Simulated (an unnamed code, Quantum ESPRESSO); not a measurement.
# STM maps of hBN, 4×4 cell, one N replaced by O, part 2 of 6

Wanted: constant-height and constant-current maps of hBN, 4×4 cell, one N replaced by O.

Quantum ESPRESSO 7.5; plane-wave DFT, LDA, GBRV ultrasoft pseudopotentials; geometry and cross-check by the unnamed code with PAW datasets.

So far. Step 2 (Relaxation with the unnamed code): The relaxation lowers the energy by 6 meV an atom.

**3. SCF with pw.x**

Both faces are alike, so no dipole correction is needed.

Level of this step: plane-wave DFT, LDA, GBRV ultrasoft pseudopotentials (Quantum ESPRESSO 7.5).

Input file scf.in:

```
&control
  prefix = 'scf'
  outdir = './out'
  pseudo_dir = './pseudo'
  calculation = 'scf'
  tprnfor = .true.
/
&system
  ibrav = 0
  nat = 32
  ntyp = 3
  ecutwfc = 40
  ecutrho = 200
  occupations = 'smearing'
  smearing = 'gaussian'
  degauss = 0.01
  nspin = 2
  starting_magnetization(1) = 0.17
/
&electrons
  conv_thr = 1e-07
  mixing_beta = 0.4
  electron_maxstep = 120
  mixing_mode = 'local-TF'
/
ATOMIC_SPECIES
  O   15.9990  o_lda_v1.2.uspp.F.UPF
  N   14.0070  n_lda_v1.2.uspp.F.UPF
  B   10.8100  b_lda_v1.4.uspp.F.UPF
CELL_PARAMETERS angstrom
  10.04799999998496 0.00000000000000 0.00000000000000
  -5.02399999999248 8.70182325721302 0.00000000000000
  0.00000000000000 0.00000000000000 15.00000000000000
ATOMIC_POSITIONS crystal
  O   0.166666666667 0.083333333333 0.500000000000
  N   0.166970280130 0.332789276757 0.500000000000
  N   0.166756115350 0.583378057675 0.500000000000
  N   0.166970280130 0.834181003373 0.500000000000
  N   0.415818996627 0.083029719870 0.500000000000
  N   0.415818996627 0.332789276757 0.500000000000
  N   0.416745081916 0.583490163831 0.500000000000
  N   0.416745081916 0.833254918084 0.500000000000
  N   0.666621942325 0.083243884650 0.500000000000
  N   0.666546282835 0.333273141417 0.500000000000
  N   0.666621942325 0.583378057675 0.500000000000
  N   0.666509836169 0.833254918084 0.500000000000
  N   0.917210723243 0.083029719870 0.500000000000
  N   0.916726858583 0.333273141417 0.500000000000
  N   0.916726858583 0.583453717165 0.500000000000
  N   0.917210723243 0.834181003373 0.500000000000
  B   0.080602535435 0.169397464565 0.500000000000
  B   0.083212860798 0.417008223438 0.500000000000
  B   0.083212860798 0.666204637360 0.500000000000
  B   0.080602535435 0.911205070870 0.500000000000
  B   0.338794929130 0.169397464565 0.500000000000
  B   0.334019623459 0.418039246919 0.500000000000
  B   0.333820958045 0.666910479023 0.500000000000
  B   0.334019623459 0.915980376541 0.500000000000
  B   0.583795362640 0.166787139202 0.500000000000
  B   0.583795362640 0.417008223438 0.500000000000
  B   0.583089520977 0.666910479023 0.500000000000
  B   0.583089520977 0.916179041955 0.500000000000
  B   0.832991776562 0.166787139202 0.500000000000
  B   0.833333333333 0.416666666667 0.500000000000
  B   0.832991776562 0.666204637360 0.500000000000
  B   0.831960753081 0.915980376541 0.500000000000
K_POINTS automatic
  3 3 1 0 0 0
```

Run with:

```sh
OMP_NUM_THREADS=1 mpirun -n 8 pw.x -nk 1 -in scf.in > scf.out
```

The program printed:

```text
Program PWSCF v.7.5 starts
[citation notice left out]

     Parallel version (MPI & OpenMP), running on       8 processor cores
     Number of MPI processes:                 8
     Threads/MPI process:                     1

     MPI processes distributed on     1 nodes
[...]
Current dimensions of program PWSCF are:
     Max number of different atomic species (ntypx) = 10
     Max number of k-points (npk) =  40000
     Max angular momentum in pseudopotentials (lmaxx) =  4
     Message from routine setup:
     using ibrav=0 with symmetry is DISCOURAGED, use correct ibrav instead

     R & G space division:  proc/nbgrp/npool/nimage =       8
     Subspace diagonalization in iterative solution of the eigenvalue problem:
     a serial algorithm will be used

     Parallelization info
     --------------------
     sticks:   dense  smooth     PW     G-vecs:    dense   smooth      PW
     Min         619     498    133                52824    37814    5239
     Max         620     499    134                52827    37819    5244
     Sum        4957    3985   1069               422599   302527   41939

     Using Slab Decomposition

     bravais-lattice index     =            0
     lattice parameter (alat)  =      18.9880  a.u.
     unit-cell volume          =    8850.7025 (a.u.)^3
     number of atoms/cell      =           32
     number of atomic types    =            3
     number of electrons       =       129.00
     number of Kohn-Sham states=           78
     kinetic-energy cutoff     =      40.0000  Ry
     charge density cutoff     =     200.0000  Ry
     scf convergence threshold =      1.0E-07
     mixing beta               =       0.4000
     number of iterations used =            8  local-TF  mixing
     Exchange-correlation=  SLA  PZ   NOGX NOGC
                           (   1   1   0   0   0   0   0)

     celldm(1)=  18.987968  celldm(2)=   0.000000  celldm(3)=   0.000000
     celldm(4)=   0.000000  celldm(5)=   0.000000  celldm(6)=   0.000000

     crystal axes: (cart. coord. in units of alat)
               a(1) = (   1.000000   0.000000   0.000000 )
               a(2) = (  -0.500000   0.866025   0.000000 )
               a(3) = (   0.000000   0.000000   1.492834 )

     reciprocal axes: (cart. coord. in units 2 pi/alat)
               b(1) = (  1.000000  0.577350 -0.000000 )
               b(2) = (  0.000000  1.154701  0.000000 )
               b(3) = (  0.000000 -0.000000  0.669867 )

     PseudoPot. # 1 for O  read from file:
     ./pseudo/o_lda_v1.2.uspp.F.UPF
     Pseudo is Ultrasoft + core correction, Zval =  6.0
     Generated by new atomic code, or converted to UPF format
     Using radial grid of  737 points,  5 beta functions with:
                l(1) =   0
                l(2) =   0
                l(3) =   1
                l(4) =   1
                l(5) =   2
     Q(r) pseudized with  8 coefficients,  rinner =    0.900   0.900   0.900
                                                       0.900   0.900

     PseudoPot. # 2 for N  read from file:
     ./pseudo/n_lda_v1.2.uspp.F.UPF
     Pseudo is Ultrasoft + core correction, Zval =  5.0
     Generated by new atomic code, or converted to UPF format
     Using radial grid of  729 points,  4 beta functions with:
                l(1) =   0
                l(2) =   0
                l(3) =   1
                l(4) =   1
     Q(r) pseudized with  8 coefficients,  rinner =    0.900   0.900   0.900

     PseudoPot. # 3 for B  read from file:
     ./pseudo/b_lda_v1.4.uspp.F.UPF
     Pseudo is Ultrasoft + core correction, Zval =  3.0
     Generated by new atomic code, or converted to UPF format
     Using radial grid of  781 points,  4 beta functions with:
                l(1) =   0
                l(2) =   0
                l(3) =   1
                l(4) =   1
     Q(r) pseudized with  8 coefficients,  rinner =    1.100   1.100   1.100

     atomic species   valence    mass     pseudopotential
     O                 6.00    15.99900     O ( 1.00)
     N                 5.00    14.00700     N ( 1.00)
     B                 3.00    10.81000     B ( 1.00)

     Starting magnetic structure
     atomic species   magnetization
     O               0.170
     N               0.000
     B               0.000

     12 Sym. Ops. (no inversion) found ( 8 have fractional translation)

   Cartesian axes

     site n.     atom                  positions (alat units)
         1        O      tau(   1) = (   0.1250000   0.0721688   0.7464172  )
         2        N      tau(   2) = (   0.0005756   0.2882040   0.7464172  )
         3        N      tau(   3) = (  -0.1249329   0.5052202   0.7464172  )
         4        N      tau(   4) = (  -0.2501202   0.7224219   0.7464172  )
         5        N      tau(   5) = (   0.3743041   0.0719058   0.7464172  )
         6        N      tau(   6) = (   0.2494244   0.2882040   0.7464172  )
         7        N      tau(   7) = (   0.1250000   0.5053173   0.7464172  )
         8        N      tau(   8) = (   0.0001176   0.7216199   0.7464172  )
         9        N      tau(   9) = (   0.6250000   0.0720913   0.7464172  )
        10        N      tau(  10) = (   0.4999097   0.2886230   0.7464172  )
        11        N      tau(  11) = (   0.3749329   0.5052202   0.7464172  )
        12        N      tau(  12) = (   0.2498824   0.7216199   0.7464172  )
        13        N      tau(  13) = (   0.8756959   0.0719058   0.7464172  )
        14        N      tau(  14) = (   0.7500903   0.2886230   0.7464172  )
        15        N      tau(  15) = (   0.6250000   0.5052857   0.7464172  )
        16        N      tau(  16) = (   0.5001202   0.7224219   0.7464172  )
        17        B      tau(  17) = (  -0.0040962   0.1467025   0.7464172  )
        18        B      tau(  18) = (  -0.1252913   0.3611397   0.7464172  )
        19        B      tau(  19) = (  -0.2498895   0.5769501   0.7464172  )
        20        B      tau(  20) = (  -0.3750000   0.7891267   0.7464172  )
        21        B      tau(  21) = (   0.2540962   0.1467025   0.7464172  )
        22        B      tau(  22) = (   0.1250000   0.3620326   0.7464172  )
        23        B      tau(  23) = (   0.0003657   0.5775614   0.7464172  )
        24        B      tau(  24) = (  -0.1239706   0.7932623   0.7464172  )
        25        B      tau(  25) = (   0.5004018   0.1444419   0.7464172  )
        26        B      tau(  26) = (   0.3752913   0.3611397   0.7464172  )
        27        B      tau(  27) = (   0.2496343   0.5775614   0.7464172  )
[...]
-7.1050  -6.9381  -6.8272  -6.8272  -6.7317  -6.1956  -5.3242  -5.3242
    -5.0425  -5.0300  -5.0300  -4.9136  -4.9136  -4.6972  -4.6972  -4.6867
     0.5952   0.7687   0.7687   0.8866   1.3879   1.6969   1.6969   1.7442
     1.8974   1.8974   2.0949   2.2796   2.5257   2.8456

          k = 0.0000 0.3849 0.0000 ( 37827 PWs)   bands (ev):

   -25.1756 -20.9522 -20.5773 -20.3879 -20.0848 -19.6505 -19.4287 -19.2653
   -19.0246 -18.6596 -18.5251 -18.3001 -18.2183 -18.0862 -17.8206 -17.7753
   -13.2701 -13.2196 -12.3822 -12.0652 -12.0091 -11.9409 -11.8628 -11.0426
   -10.9847 -10.7754 -10.4854 -10.2953  -9.9930  -9.9327  -9.7289  -9.5012
    -9.3589  -8.8487  -8.7940  -8.6142  -8.4246  -8.4110  -8.2786  -8.2292
    -8.0969  -7.9708  -7.8922  -7.6713  -7.5720  -7.4321  -7.3460  -7.3247
    -6.8937  -6.8284  -6.8267  -6.5515  -6.3192  -6.2244  -5.9984  -5.8452
    -5.5500  -5.4986  -5.2454  -4.9598  -4.7926  -4.7322  -4.2780  -4.1539
     0.7312   0.8661   0.9013   1.0632   1.1033   1.3858   1.5267   1.5725
     1.7880   2.2653   2.3904   2.5028   2.5635   2.6159

          k = 0.3333 0.5774 0.0000 ( 37791 PWs)   bands (ev):

   -25.1755 -20.8182 -20.7738 -20.4879 -19.7904 -19.7787 -19.4015 -18.9576
   -18.9325 -18.7758 -18.7622 -18.6930 -18.2349 -17.8611 -17.8516 -17.6332
   -13.2378 -13.2139 -12.3202 -12.1170 -11.9004 -11.5721 -11.5257 -11.4420
   -11.3603 -11.3367 -10.9098  -9.9485  -9.9408  -9.7090  -9.5678  -9.3617
    -9.2482  -9.1951  -8.5309  -8.5242  -8.5023  -8.4693  -8.2255  -8.0897
    -7.9806  -7.9703  -7.8551  -7.7870  -7.7480  -7.7110  -7.0996  -7.0383
    -6.9405  -6.8058  -6.6450  -6.4631  -6.2084  -6.0571  -5.9110  -5.8919
    -5.7764  -5.7296  -5.6579  -5.6257  -4.7771  -4.3696  -4.2919  -3.9165
     0.6848   0.7069   0.7733   0.9200   1.3607   1.6078   1.6757   1.7150
     2.1734   2.2994   2.3188   2.3807   2.3953   2.6181

 ------ SPIN DOWN ----------

          k = 0.0000 0.0000 0.0000 ( 37815 PWs)   bands (ev):

   -25.1698 -21.0363 -20.2287 -20.2287 -20.0260 -20.0260 -19.9500 -19.3574
   -18.4344 -18.3437 -18.3437 -18.2578 -18.2578 -18.0895 -18.0895 -18.0586
   -13.3556 -13.3556 -12.6839 -11.9254 -11.9254 -11.4959 -11.4542 -11.4339
   -11.4339 -10.2899 -10.2899  -9.7695  -9.7695  -9.7549  -9.6583  -9.6010
    -9.1889  -9.1889  -9.0831  -8.9154  -8.9154  -8.8471  -8.5560  -8.1384
    -8.1384  -8.0759  -7.6389  -7.6389  -7.4451  -7.4451  -7.3922  -7.1032
    -7.1032  -6.9361  -6.8256  -6.8256  -6.7307  -6.1896  -5.3229  -5.3229
    -5.0402  -5.0244  -5.0244  -4.9104  -4.9104  -4.6949  -4.6949  -4.6848
     0.6172   0.7829   0.7829   0.8916   1.3967   1.7123   1.7123   1.7507
     1.9105   1.9105   2.0968   2.2836   2.5299   2.8502

          k = 0.0000 0.3849 0.0000 ( 37827 PWs)   bands (ev):

   -25.1698 -20.9501 -20.5751 -20.3854 -20.0825 -19.6485 -19.4267 -19.2634
   -19.0228 -18.6581 -18.5236 -18.2986 -18.2171 -18.0853 -17.8196 -17.7743
   -13.2649 -13.2142 -12.3779 -12.0622 -12.0057 -11.9378 -11.8595 -11.0398
   -10.9817 -10.7720 -10.4823 -10.2920  -9.9902  -9.9297  -9.7172  -9.4979
    -9.3557  -8.8465  -8.7912  -8.6088  -8.4222  -8.4086  -8.2765  -8.2268
    -8.0916  -7.9688  -7.8859  -7.6692  -7.5701  -7.4306  -7.3398  -7.3226
    -6.8884  -6.8265  -6.8249  -6.5466  -6.3133  -6.2230  -5.9937  -5.8437
    -5.5487  -5.4946  -5.2410  -4.9560  -4.7900  -4.7298  -4.2755  -4.1522
     0.7521   0.8848   0.9189   1.0730   1.1086   1.3964   1.5371   1.5843
     1.7924   2.2686   2.3946   2.5066   2.5731   2.6169

          k = 0.3333 0.5774 0.0000 ( 37791 PWs)   bands (ev):

   -25.1697 -20.8163 -20.7713 -20.4854 -19.7881 -19.7764 -19.3999 -18.9558
   -18.9303 -18.7744 -18.7608 -18.6916 -18.2336 -17.8601 -17.8507 -17.6323
   -13.2329 -13.2081 -12.3167 -12.1134 -11.8962 -11.5692 -11.5225 -11.4384
   -11.3578 -11.3337 -10.9064  -9.9447  -9.9380  -9.6971  -9.5648  -9.3585
    -9.2462  -9.1928  -8.5278  -8.5197  -8.5005  -8.4631  -8.2228  -8.0872
    -7.9788  -7.9686  -7.8535  -7.7851  -7.7455  -7.7051  -7.0935  -7.0320
    -6.9385  -6.8040  -6.6433  -6.4587  -6.2065  -6.0561  -5.9043  -5.8904
    -5.7716  -5.7258  -5.6545  -5.6217  -4.7742  -4.3667  -4.2903  -3.9152
     0.7028   0.7273   0.7920   0.9290   1.3676   1.6197   1.6783   1.7187
     2.1865   2.3067   2.3328   2.3905   2.4056   2.6211

     the Fermi energy is     0.6752 ev

!    total energy              =    -439.54620025 Ry
     estimated scf accuracy    <       0.00000008 Ry
     smearing contrib. (-TS)   =      -0.00792937 Ry
     internal energy E=F+TS    =    -439.53827088 Ry

     The total energy is F=E-TS. E is the sum of the following terms:
     one-electron contribution =   -2524.29140236 Ry
     hartree contribution      =    1288.51914047 Ry
     xc contribution           =    -135.80733073 Ry
     ewald contribution        =     932.04132174 Ry

     total magnetization       =     0.11 Bohr mag/cell
     absolute magnetization    =     0.13 Bohr mag/cell

     convergence has been achieved in  16 iterations

     negative rho (up, down):  1.470E-03 1.488E-03

     Forces acting on atoms (cartesian axes, Ry/au):

     atom    1 type  1   force =     0.00000000    0.00000000    0.00000000
     atom    2 type  2   force =     0.00011940   -0.00091781    0.00000000
     atom    3 type  2   force =     0.00027070    0.00015629    0.00000000
     atom    4 type  2   force =    -0.00073515    0.00056231    0.00000000
     atom    5 type  2   force =    -0.00085455    0.00035550    0.00000000
     atom    6 type  2   force =    -0.00011940   -0.00091781    0.00000000
     atom    7 type  2   force =    -0.00000000   -0.00084364    0.00000000
     atom    8 type  2   force =    -0.00073061    0.00042182    0.00000000
     atom    9 type  2   force =     0.00000000   -0.00031257   -0.00000000
     atom   10 type  2   force =    -0.00022825   -0.00013178    0.00000000
     atom   11 type  2   force =    -0.00027070    0.00015629    0.00000000
     atom   12 type  2   force =     0.00073061    0.00042182   -0.00000000
     atom   13 type  2   force =     0.00085455    0.00035550   -0.00000000
     atom   14 type  2   force =     0.00022825   -0.00013178    0.00000000
     atom   15 type  2   force =    -0.00000000    0.00026356    0.00000000
     atom   16 type  2   force =     0.00073515    0.00056231   -0.00000000
     atom   17 type  3   force =     0.00251726   -0.00145334    0.00000000
     atom   18 type  3   force =    -0.00053020    0.00026082    0.00000000
     atom   19 type  3   force =    -0.00003922   -0.00058958    0.00000000
     atom   20 type  3   force =     0.00000000    0.00290668   -0.00000000
     atom   21 type  3   force =    -0.00251726   -0.00145334    0.00000000
     atom   22 type  3   force =     0.00000000    0.00049873   -0.00000000
     atom   23 type  3   force =    -0.00017795   -0.00010274    0.00000000
     atom   24 type  3   force =     0.00043191   -0.00024936    0.00000000
     atom   25 type  3   force =     0.00049098    0.00032876    0.00000000
     atom   26 type  3   force =     0.00053020    0.00026082    0.00000000
     atom   27 type  3   force =     0.00017795   -0.00010274    0.00000000
     atom   28 type  3   force =    -0.00000000    0.00020548    0.00000000
     atom   29 type  3   force =    -0.00049098    0.00032876    0.00000000
     atom   30 type  3   force =     0.00000000    0.00000000    0.00000000
     atom   31 type  3   force =     0.00003922   -0.00058958    0.00000000
     atom   32 type  3   force =    -0.00043191   -0.00024936    0.00000000

     Total force =     0.006008     Total SCF correction =     0.000146

[...]
=------------------------------------------------------------------------------=
   JOB DONE.
=------------------------------------------------------------------------------=
```

Numbers from this step:

| Property | Result |
| --- | --- |
| free energy | -5980.3307 eV |
| energy at zero smearing | -5980.2768 eV |
| Fermi energy | 0.6752 eV |
| magnetization | 0.11 μB |
| absolute magnetization | 0.13 μB |

**4. Potential by pp.x**

The electrostatic potential (plot_num = 11) is written and averaged over planes.

Input file pot.in:

```
&inputpp
  prefix = 'scf'
  outdir = './out'
  filplot = 'pot.dat'
  plot_num = 11
/
```

Run with:

```sh
OMP_NUM_THREADS=1 mpirun -n 8 pp.x -in pot.in > pot.out
```

The program printed:

```text
[banner, memory and clock lines left out]
Program POST-PROC v.7.5 starts

          URL

     ./out/scf.save/

     IMPORTANT: XC functional enforced from input :
     Exchange-correlation= PZ
                           (   1   1   0   0   0   0   0)
     Any further DFT definition will be discarded
     Please, verify this is what you really want

     negative rho (up, down):  1.470E-03 1.488E-03

     Calling punch_plot, plot_num =  11
     Writing data to file  pot.dat
     Message from routine chdens:
     namelist plot not found or invalid, exiting
```

Numbers from this step:

| Quantity | Value |
| --- | --- |
| work function of the upper face | 1.685 eV |
| slope of the potential above | 9.46e-5 eV/Å |
| upper vacuum line continued to the top atoms, over the Fermi level | 1.684 eV |
| work function of the lower face | 1.685 eV |
| slope of the potential below | -8.05e-5 eV/Å |
| lower vacuum line continued to the bottom atoms, over the Fermi level | 1.684 eV |

Electrostatic potential energy of an electron; zero at the Fermi level. Table of potential energy, planar mean by z:

z (Å), potential energy, planar mean (eV) and a bar from the least value:
```
      0.0        1.7 ##############################
      0.5        1.7 ##############################
      1.0        1.7 ##############################
      1.5        1.7 ##############################
      2.0        1.7 ##############################
      2.5        1.7 ##############################
      3.0        1.7 ##############################
      3.5        1.7 ##############################
      4.0        1.7 ##############################
      4.5        1.7 ##############################
      5.0        1.7 ##############################
      5.5        1.6 ##############################
      6.0        1.3 ##############################
      6.5       -0.6 ############################
      7.0      -10.7 ##################
      7.5      -30.4 
      8.0      -10.7 ##################
      8.5       -0.6 ############################
      9.0        1.3 ##############################
      9.5        1.6 ##############################
     10.0        1.7 ##############################
     10.5        1.7 ##############################
     11.0        1.7 ##############################
     11.5        1.7 ##############################
     12.0        1.7 ##############################
     12.5        1.7 ##############################
     13.0        1.7 ##############################
     13.5        1.7 ##############################
     14.0        1.7 ##############################
     14.5        1.7 ##############################
```

The vacuum is flat to 0.1 meV/Å, so its level is well defined. Inside the slab the curve depends on the local part of the pseudopotentials; only the vacuum level has a meaning of its own.

[end of part 2 of 6]

[Logs are printed without paths, hosts, clocks, repeated set-up lines and the standing remarks that a program may print on its own settings, such as how far it seeks lower states.]

[Hosts, paths, dates, database ids (printed as entryN), source tags and the programs' standing remarks are cut or masked in the printed files.]

[Maps of the electrostatic potential energy from the unnamed code leave out the sawtooth potential of an applied field or a dipole correction, so their vacuum need not be flat; planar profiles and work functions include it.]
